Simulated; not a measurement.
# Cs on Ru(0001): change of the work function, part 3 of 4

How does one ordered layer of Cs (fcc site) change the work function of Ru(0001), and what dipole does each adsorbate carry?

Plane-wave DFT, RPBE, built-in PAW.

So far, work function, upper face (eV): step 2 (the clean slab) 4.86; step 3 (17 atoms, coverage 0.25 ML, cell 2x2) 1.63.

**5. The slab at 0.25 ML, atoms frozen**

This step: plane-wave DFT, RPBE, built-in PAW.

To see where the charge goes, the covered slab, the bare substrate and the adsorbate layer are each run at the same frozen positions and on the same grid.

input.yaml reads:

```yaml
crystal:
  lattice:
    - [5.4, 0.0, 0.0]
    - [2.7, 4.6765371804, 0.0]
    - [0.0, 0.0, 28.1982579302]
  atoms:
    - { symbol: Ru, position: [0.3333333333, 0.3333333333, 0.319168653] }
    - { symbol: Ru, position: [0.0, 0.0, 0.395003125] }
    - { symbol: Ru, position: [0.3336767667, 0.3336767667, 0.4722095119] }
    - { symbol: Ru, position: [-0.0016805944, -0.0016805944, 0.546693202] }
    - { symbol: Ru, position: [0.3333333333, 0.8333333333, 0.319168653] }
    - { symbol: Ru, position: [0.0, 0.5, 0.395003125] }
    - { symbol: Ru, position: [0.3336767667, 0.8326464665, 0.4722095119] }
    - { symbol: Ru, position: [-0.0016805944, 0.5033611887, 0.546693202] }
    - { symbol: Ru, position: [0.8333333333, 0.3333333333, 0.319168653] }
    - { symbol: Ru, position: [0.5, 0.0, 0.395003125] }
    - { symbol: Ru, position: [0.8326464665, 0.3336767667, 0.4722095119] }
    - { symbol: Ru, position: [0.5033611887, -0.0016805944, 0.546693202] }
    - { symbol: Ru, position: [0.8333333333, 0.8333333333, 0.319168653] }
    - { symbol: Ru, position: [0.5, 0.5, 0.395003125] }
    - { symbol: Ru, position: [0.8333333333, 0.8333333333, 0.4720124704] }
    - { symbol: Ru, position: [0.5, 0.5, 0.5475259451] }
    - { symbol: Cs, position: [0.1666666667, 0.1666666667, 0.6621697122] }
kpoints:
  mp_grid: { grid: [7, 7, 1] }
hamiltonian:
  xc: rpbe
scf:
  occupations: { method: fermi_dirac, width: 0.1 }
  convergence: { dr2_threshold: 1.0e-08 }
efield:
  axis: 3
  dipole_correction: true
  ramp_position: 0.97
  ramp_width: 0.06
output:
  write_potential: true
  write_density: true
  volumetric_format: npy
```

On the command line:

```sh
$ dft run input.yaml --threads 4 --pin off --max-ram 6144MiB --backend cpu --events-out ev --progress --plain --runs-dir out
```

Numbers of over 12 decimals in the logs are rounded to 6 here.

The log of the run:

```text
[...]
Crystal: 17 atoms, lattice volume = 712.099 Å³
Basis set: ecut = 420 eV, 13841 PW (Γ)
Bands: 159, of which v1, the nominal top of the filled ones, is band 133 counted from 1 (132 counted from 0)
Symmetry: 6 space group operations
[...]
k-points: 8 of 49 (time reversal used)
[...]
SCF iter   1: F=—  HF=-99849.802325 eV  |F-HF|=—  |Δ(HF+E_count)|=         —  Δρ=9.38e-3  dr2=6.57e0  ethr=1.77e-3  p=0.467 e·Å  D=1.19e-1 V/Å  ΔV_dip=-3.34 eV  dr2_dipole=2.82e0  V_vac-E_F(+/−)=1.39/4.74 eV  ⟨swp⟩=8.1  Hψ=5404  notcnv=0
[...]
SCF iter  12: F=-99849.737889 eV  HF=-99849.737889 eV  |F-HF|=9.02e-10  |Δ(HF+E_count)|=   6.87e-9  Δρ=3.24e-7  dr2=3.32e-9  ethr=3.77e-12  p=0.456 e·Å  D=1.16e-1 V/Å  ΔV_dip=-3.26 eV  dr2_dipole=1.16e-9  V_vac-E_F(+/−)=1.63/4.90 eV  ⟨swp⟩=5.9  Hψ=3411  notcnv=0
SCF 1 converged in 12 iterations: F = -99849.737889 eV  dr2 = 3.32e-9
[...]
SCF converged after 12 iterations
Free energy (F): -99849.737889 eV
[...]
Internal energy: -99849.064310 eV  (E = F + TS)
E sigma→0 (E₀):  -99849.401099 eV
Entropy (-TS):   -0.673579 eV (-39.622 meV/atom)
Fermi energy:    5.763570 eV
Dipole field:    D = 0.115780 V/Å  (p = 0.455628 e·Å, saw-weighted, corrected)
Work function:   Φ+ = 1.6339 eV   Φ− = 4.8988 eV
[...]
--- Band table (eV; the first three rows and the last of 8) ---
  k-point 0: bands = [... 129 lower, 5.9380, 6.0004, 6.6288, 6.7052, 6.7052, 6.7456, 6.7456, 6.7731, ... 22 higher]
  k-point 1: bands = [... 129 lower, 5.8962, 5.9129, 6.1661, 6.4765, 6.5004, 6.5637, 6.6631, 6.6981, ... 22 higher]
  k-point 2: bands = [... 129 lower, 5.6273, 5.6824, 5.7898, 5.8061, 6.0822, 6.2246, 6.2339, 6.2460, ... 22 higher]
  k-point 7: bands = [... 129 lower, 5.2579, 5.3796, 5.3941, 5.4488, 5.5974, 5.6191, 5.9963, 6.2068, ... 22 higher]
```

It took 96 s on 4 threads of Arm Neoverse N1, shared host; peak memory 2.6 GiB.

Numbers from this step:

| Property | Result |
| --- | --- |
| energy at zero smearing | -99849.4011 eV |
| work function, upper face | 1.634 eV |
| dipole along the normal | 0.4556 e·Å |
| step between the vacuum levels | -3.265 eV |

The work function of the upper face is 1.63 eV.

**6. The substrate of the 0.25 ML cell alone**

System of this step: Cs/Ru(0001), substrate alone, atoms held. The cell holds 16 atoms: 16 Ru. Cell: a = 5.400 Å, b = 5.400 Å, c = 28.198 Å, α = 90.0°, β = 90.0°, γ = 60.0°. Vacuum lies along c.

The second part, atoms unmoved.

Changes to input.yaml since step 5:

```diff
@@ -22,3 +22,2 @@
     - { symbol: Ru, position: [0.5, 0.5, 0.5475259451] }
-    - { symbol: Cs, position: [0.1666666667, 0.1666666667, 0.6621697122] }
 kpoints:
```

The log of the run:

```text
[...]
Crystal: 16 atoms, lattice volume = 712.099 Å³
Basis set: ecut = 420 eV, 13841 PW (Γ)
Bands: 154, of which v1, the nominal top of the filled ones, is band 128 counted from 1 (127 counted from 0)
Symmetry: 6 space group operations
[...]
k-points: 8 of 49 (time reversal used)
[...]
SCF iter   1: F=—  HF=-94168.225366 eV  |F-HF|=—  |Δ(HF+E_count)|=         —  Δρ=6.96e-3  dr2=1.01e0  ethr=1.77e-3  p=0.009 e·Å  D=2.30e-3 V/Å  ΔV_dip=-0.06 eV  dr2_dipole=1.06e-3  V_vac-E_F(+/−)=4.61/4.67 eV  ⟨swp⟩=8.0  Hψ=5068  notcnv=0
[...]
SCF iter   9: F=-94168.225709 eV  HF=-94168.225709 eV  |F-HF|=3.65e-9  |Δ(HF+E_count)|=   1.79e-7  Δρ=7.88e-7  dr2=3.68e-9  ethr=3.91e-12  p=0.003 e·Å  D=6.63e-4 V/Å  ΔV_dip=-0.02 eV  dr2_dipole=7.17e-11  V_vac-E_F(+/−)=4.88/4.90 eV  ⟨swp⟩=6.5  Hψ=3904  notcnv=0
SCF 1 converged in 9 iterations: F = -94168.225709 eV  dr2 = 3.68e-9
[...]
SCF converged after 9 iterations
Free energy (F): -94168.225709 eV
[...]
Internal energy: -94167.563001 eV  (E = F + TS)
E sigma→0 (E₀):  -94167.894355 eV
Entropy (-TS):   -0.662708 eV (-41.419 meV/atom)
Fermi energy:    3.854338 eV
Dipole field:    D = 0.000657 V/Å  (p = 0.002584 e·Å, saw-weighted, corrected)
Work function:   Φ+ = 4.8826 eV   Φ− = 4.9011 eV
[...]
--- Band table (eV; the first three rows and the last of 8) ---
  k-point 0: bands = [... 124 lower, 4.0447, 4.0447, 4.8207, 4.8207, 4.9053, 4.9053, 4.9089, 4.9735, ... 22 higher]
  k-point 1: bands = [... 124 lower, 3.9859, 3.9881, 4.2467, 4.6183, 4.6241, 4.7395, 4.8152, 4.8391, ... 22 higher]
  k-point 2: bands = [... 124 lower, 3.7327, 3.7346, 3.7700, 3.8781, 3.9434, 4.4017, 4.4031, 4.4471, ... 22 higher]
  k-point 7: bands = [... 124 lower, 3.2569, 3.4364, 3.5135, 3.5153, 3.5704, 3.8038, 3.8199, 4.0880, ... 22 higher]
```

Wall time 79 s (4 threads); peak memory 2.5 GiB.

Numbers from this step:

```yaml
energy_at_zero_smearing: -94167.8944 eV
work_function_upper_face: 4.883 eV
dipole_along_the_normal: 0.002584 e·Å
```

The work function of the upper face is 4.88 eV.

**7. The adsorbate layer of the 0.25 ML cell alone**

System of this step: Cs/Ru(0001), adsorbate layer alone, atoms held. The cell holds 1 atom: 1 Cs. Cell: a = 5.400 Å, b = 5.400 Å, c = 28.198 Å, α = 90.0°, β = 90.0°, γ = 60.0°. Vacuum lies along c.

The third part; a free layer of atoms may carry a moment, so spin is on.

input.yaml, the sections that differ from step 6:

```yaml
crystal:
  lattice:
    - [5.4, 0.0, 0.0]
    - [2.7, 4.6765371804, 0.0]
    - [0.0, 0.0, 28.1982579302]
  atoms:
    - { symbol: Cs, position: [0.1666666667, 0.1666666667, 0.6621697122], spin: 1.0 }
magnetization:
  spin_polarized: true
# kpoints, hamiltonian, scf, efield, output: as in step 6
```

The log of the run:

```text
[...]
Crystal: 1 atoms, lattice volume = 712.099 Å³
Basis set: ecut = 420 eV, 13841 PW (Γ)
Bands: 9, of which v1, the nominal top of the filled ones, is band 5 counted from 1 (4 counted from 0)
Symmetry: 12 space group operations
k-points: 8 of 49
[...]
Starting moments: Σ|m| = 1 μB on 1 of 1 site
[...]
SCF iter   1: F=—  HF=-5680.126966 eV  |F-HF|=—  |Δ(HF+E_count)|=         —  Δρ=4.91e-3 (↑4.91e-3 ↓4.31e-3)  dr2=3.92e-2  dr2_m=1.37e-1  M=0.113 μB ∫|m|=0.115 μB  β_m=0.30  ethr=3.61e-4  p=0.000 e·Å  D=1.06e-8 V/Å  ΔV_dip=-0.00 eV  dr2_dipole=1.80e-9  V_vac-E_F(+/−)=2.21/2.21 eV  ⟨swp⟩=1.4  Hψ=1742  notcnv=0
[...]
eigensolver tolerance schedule calibrated: the retry pair's looser diagonalisation under-reported the residual by θ = 0.17 (0.18/decade); ethr = c·dr2/N_el runs at the constant in force after the calibration composes with the one it found (an armed cap, an earlier calibration), c = 3.0e-2
[...]
spin=Collinear: LDOS preconditioning applied to the charge; magnetization (m = ρ↑ − ρ↓) channel mixes plain (no charge-response kernel on spin).
SCF iter   2: F=—  HF=-5680.196775 eV  |F-HF|=—  |Δ(HF+E_count)|=   6.98e-2  Δρ=3.44e-3 (↑3.44e-3 ↓3.12e-3)  dr2=2.42e-2  dr2_m=6.93e-2  M=0.098 μB ∫|m|=0.099 μB  β_m=0.30  ethr=1.31e-4  p=0.000 e·Å  D=3.98e-6 V/Å  ΔV_dip=-0.00 eV  dr2_dipole=5.21e-12  V_vac-E_F(+/−)=2.20/2.20 eV  ⟨swp⟩=2.3  Hψ=212  notcnv=0  κ⁻¹=1.0e0(r=1)
[...]
SCF iter   8: F=—  HF=-5680.271750 eV  |F-HF|=—  |Δ(HF+E_count)|=   1.14e-3  Δρ=4.21e-4 (↑4.19e-4 ↓4.21e-4)  dr2=3.30e-7  dr2_m=1.15e-3  M=0.044 μB ∫|m|=0.044 μB  β_m=0.44  ethr=5.55e-8  p=0.000 e·Å  D=5.77e-6 V/Å  ΔV_dip=-0.00 eV  dr2_dipole=1.52e-13  V_vac-E_F(+/−)=2.03/2.03 eV  ⟨swp⟩=3.1  Hψ=274  notcnv=0
[...]
spin-set hold released at iteration 8 (site moments contracting): the magnetisation degrees of freedom join the quasi-Newton model from the next iteration; the mixer history was flushed
SCF iter   9: F=—  HF=-5680.272548 eV  |F-HF|=—  |Δ(HF+E_count)|=   7.97e-4  Δρ=2.44e-4 (↑2.43e-4 ↓2.44e-4)  dr2=1.85e-7  dr2_m=3.87e-4  M=0.038 μB ∫|m|=0.038 μB  β_m=0.52  ethr=1.10e-9  p=0.000 e·Å  D=5.69e-6 V/Å  ΔV_dip=-0.00 eV  dr2_dipole=1.75e-13  V_vac-E_F(+/−)=2.03/2.03 eV  ⟨swp⟩=3.1  Hψ=327  notcnv=0
density mixer auto → msr1: a metal under ldos (density of states about μ 1.02 of a free-electron gas's, 10 screened modes)
SCF iter  10: F=—  HF=-5680.273027 eV  |F-HF|=—  |Δ(HF+E_count)|=   4.79e-4  Δρ=1.85e-5 (↑1.84e-5 ↓1.85e-5)  dr2=2.08e-8  dr2_m=2.23e-6  M=0.025 μB ∫|m|=0.025 μB  β_m=0.76  ethr=6.17e-10  p=0.000 e·Å  D=5.56e-6 V/Å  ΔV_dip=-0.00 eV  dr2_dipole=5.57e-15  V_vac-E_F(+/−)=2.03/2.03 eV  ⟨swp⟩=4.8  Hψ=389  notcnv=0
[...]
SCF iter  15: F=-5680.273134 eV  HF=-5680.273134 eV  |F-HF|=4.73e-11  |Δ(HF+E_count)|=   2.18e-9  Δρ=2.60e-8 (↑2.60e-8 ↓1.82e-8)  dr2=3.40e-11  dr2_m=9.73e-13  M=-0.000 μB ∫|m|=0.000 μB  ethr=1.00e-12  p=0.000 e·Å  D=5.69e-6 V/Å  ΔV_dip=-0.00 eV  dr2_dipole=6.67e-13  V_vac-E_F(+/−)=2.03/2.03 eV  ⟨swp⟩=3.0  Hψ=348  notcnv=0
SCF 1 converged in 15 iterations: F = -5680.273134 eV  dr2 = 3.40e-11
[...]
WARN: the starting moments were not kept: the SCF closed with an absolute magnetisation of 5.7e-6 μB, where they sum to 1 μB in size (1 site). That is at most 0.1 of that sum. Measured as dr2_m measures the in/out step, that magnetisation stands 5.0e-13 eV from none, at or under the dr2_threshold of 1.0e-8 eV: it is no larger than a step whose dr2_m would equal this threshold. The system may hold no moment; this SCF  [...]
[...]
SCF converged after 15 iterations
Magnetization: -0.0000 μB (4.5000 up, 4.5000 down)
Absolute magnetization: 0.0000 μB (∫|ρ↑−ρ↓|, with the PAW one-centre terms)
[...]
Per-site moments (μB) at R_I (Å): [(-1.1103431270807892e-7, 2.227500)]
Free energy (F): -5680.273134 eV
[...]
Internal energy: -5680.228203 eV  (E = F + TS)
E sigma→0 (E₀):  -5680.250668 eV
Entropy (-TS):   -0.044931 eV (-44.931 meV/atom)
Fermi energy:    -1.259523 eV
Dipole field:    D = 0.000005 V/Å  (p = 0.000020 e·Å, saw-weighted, corrected)
Work function:   Φ+ = 2.0280 eV   Φ− = 2.0282 eV
[...]
--- Band table (eV; the first three rows and the last of 16) ---
[...]
```

Elapsed: 20 s, on 4 threads; peak memory 0.84 GiB; 54 s of CPU time.

This step gave:

| Quantity | Value |
| --- | --- |
| energy at zero smearing | -5680.2507 eV |
| work function, upper face | 2.028 eV |
| dipole along the normal | 2.01e-5 e·Å |

At this spacing and smearing the free layer keeps no moment.

**8. Where the charge went at 0.25 ML**

This step: plane-wave DFT, RPBE, built-in PAW; density difference on adsorption.

The densities of the parts are taken from that of the whole and averaged over planes; the first moment of what is left gives the step in the potential.

This step gave:

- largest charge moved: 0.01059 e/Å²
- potential step from the moved charge: -3.245 eV

The electron density difference oscillates, so the rows of the table below give means over windows of 1 Å about each position, cut where the curve ends. Its maxima inside the range that stand out by 2 % of the span (Å: e/Å³): 9.0: 3.2e-4, 12.9: 0.00150, 13.7: 0.00116, 14.7: 1.7e-4, 15.4: 0.00316, 16.7: 0.0139, 19.8: -7.3e-4. Its minima: 8.7: -2.8e-4, 11.2: -3.8e-4, 13.4: -0.00205, 14.2: -2.8e-4, 15.1: -0.00423, 15.9: -0.00682, 18.1: -0.00623, 20.4: -0.00143.

Planar mean, whole system less its parts. The electron density difference by z; means over each step:

| z (Å) | electron density difference (e/Å³) |
| --- | --- |
| 4 | -3.5e-7 |
| 5 | -2.6e-6 |
| 6 | -1.2e-5 |
| 7 | -1.9e-5 |
| 8 | 5.8e-5 |
| 9 | -1.4e-5 |
| 10 | -9.1e-6 |
| 11 | -9.9e-5 |
| 12 | -8.2e-5 |
| 13 | -8.4e-5 |
| 14 | 2.1e-4 |
| 15 | -8.6e-4 |
| 16 | 0.00143 |
| 17 | 0.00995 |
| 18 | -0.00446 |
| 19 | -0.00395 |
| 20 | -0.00110 |
| 21 | -1.0e-3 |
| 22 | -1.2e-4 |
| 23 | 7.6e-5 |
| 24 | 5.9e-5 |
| 25 | 2.8e-5 |
| 26 | 9.7e-6 |
| 27 | 2.7e-6 |
| 28 | 7.2e-7 |

Planar mean, whole system less its parts. The electrons moved below z by z:

| z (Å) | electrons moved below z (e/Å²) |
| --- | --- |
| 4 | 0 |
| 5 | -1.1e-6 |
| 6 | -7.8e-6 |
| 7 | -3.1e-5 |
| 8 | 1.5e-5 |
| 9 | 1.9e-5 |
| 10 | 2.0e-5 |
| 11 | 6.9e-6 |
| 12 | -1.0e-4 |
| 13 | 3.0e-4 |
| 14 | 2.3e-5 |
| 15 | -6.4e-4 |
| 16 | -0.00306 |
| 17 | 0.00793 |
| 18 | 0.00838 |
| 19 | 0.00328 |
| 20 | 0.00150 |
| 21 | 2.3e-4 |
| 22 | -1.8e-4 |
| 23 | -1.3e-4 |
| 24 | -6.1e-5 |
| 25 | -2.1e-5 |
| 26 | -5.8e-6 |
| 27 | -1.0e-6 |

(Part 3 of 4 ends here.)

[Logs are printed without paths, hosts, clocks, repeated set-up lines and the standing remarks that a program may print on its own settings, such as how far it seeks lower states.]

[Hosts, paths, dates, database ids (printed as entryN), source tags and the programs' standing remarks are cut or masked in the printed files.]

[Maps of the electrostatic potential energy from the program leave out the sawtooth potential of an applied field or a dipole correction, so their vacuum need not be flat; planar profiles and work functions include it.]
